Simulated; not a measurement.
# Gate voltage at the highest density: 1T-BiTeI monolayer

A layer charged from two gates alike needs a voltage that grows with the carrier density; the slope is e over the total capacitance.

Set-up. Plane waves with PAW datasets (the program's set soft_2), PBE-D3(BJ); isolated slab, charged sheets 5 Å from the outer atoms behind model barriers, atoms held, Fermi-Dirac smearing of 0.02585 eV. The voltage is that of the gates (their mean) against the layer's Fermi level, from the uncharged case, which has a gap of 1.63 eV.

```
  run  added electrons (10¹³ per cm²)  gate voltage (V)
run 1                            0.50              1.00
run 2                            2.00              1.67
run 3                            6.00                 ?
```

Q: Estimate the withheld value from the rows shown.

Two rows fix a line: slope = (1.67 − 1.00) / (2.00 − 0.50) = 0.4467, intercept 0.7766. The capacitance is 1.602/0.4467 = 3.59 µF/cm², against 3.54 µF/cm² for plates 5 Å apart in vacuum on both sides; it is the larger, as where the added charge has its centre outside the outer atoms (not examined here). The intercept is mostly the shift of the Fermi level from inside the gap to the band edge. At 6.00 it gives 0.4467 × 6.00 + 0.7766 = 3.46 V, beyond the rows fitted. Rounding of the rows alone allows about ±0.032 V there; two rows can't show whether the line holds.

The run itself gives 3.19 V: a miss of −0.27 V, or 8.5 % of the value. The capacitance rises towards the highest density.

**Limits.** The gates are model sheets, not atoms, and low densities sample few k-points. Spin-orbit coupling is left out, which changes the bands of elements this heavy.

Wall times in the study that this comes from, which may hold more runs than are used here (PBE-D3(BJ), BiTeI, 3 atoms, cutoff 420 eV), all on 8 threads of Arm Neoverse V2, shared host:

| run | charge | k-mesh | wall time |
| --- | --- | --- | --- |
| cell relaxation | 0 | 12×12×1 | 28 s |
| SCF, bands and DOS | 0 | 36×36×1 | 49 s |
| SCF | -0.008152 | 36×36×1 | 49 s |
| SCF | +0.008152 | 36×36×1 | 48 s |
| SCF | -0.03261 | 36×36×1 | 47 s |
| SCF | +0.03261 | 36×36×1 | 48 s |
| SCF, bands and DOS | -0.097828 | 36×36×1 | 49 s |
| SCF, bands and DOS | +0.097828 | 36×36×1 | 52 s |
| relaxation of atoms | +0.097828 | 12×12×1 | 14 s |
| relaxation of atoms | -0.097828 | 12×12×1 | 15 s |

[Logs are printed without paths, hosts, clocks, repeated set-up lines and the standing remarks that a program may print on its own settings, such as how far it seeks lower states.]
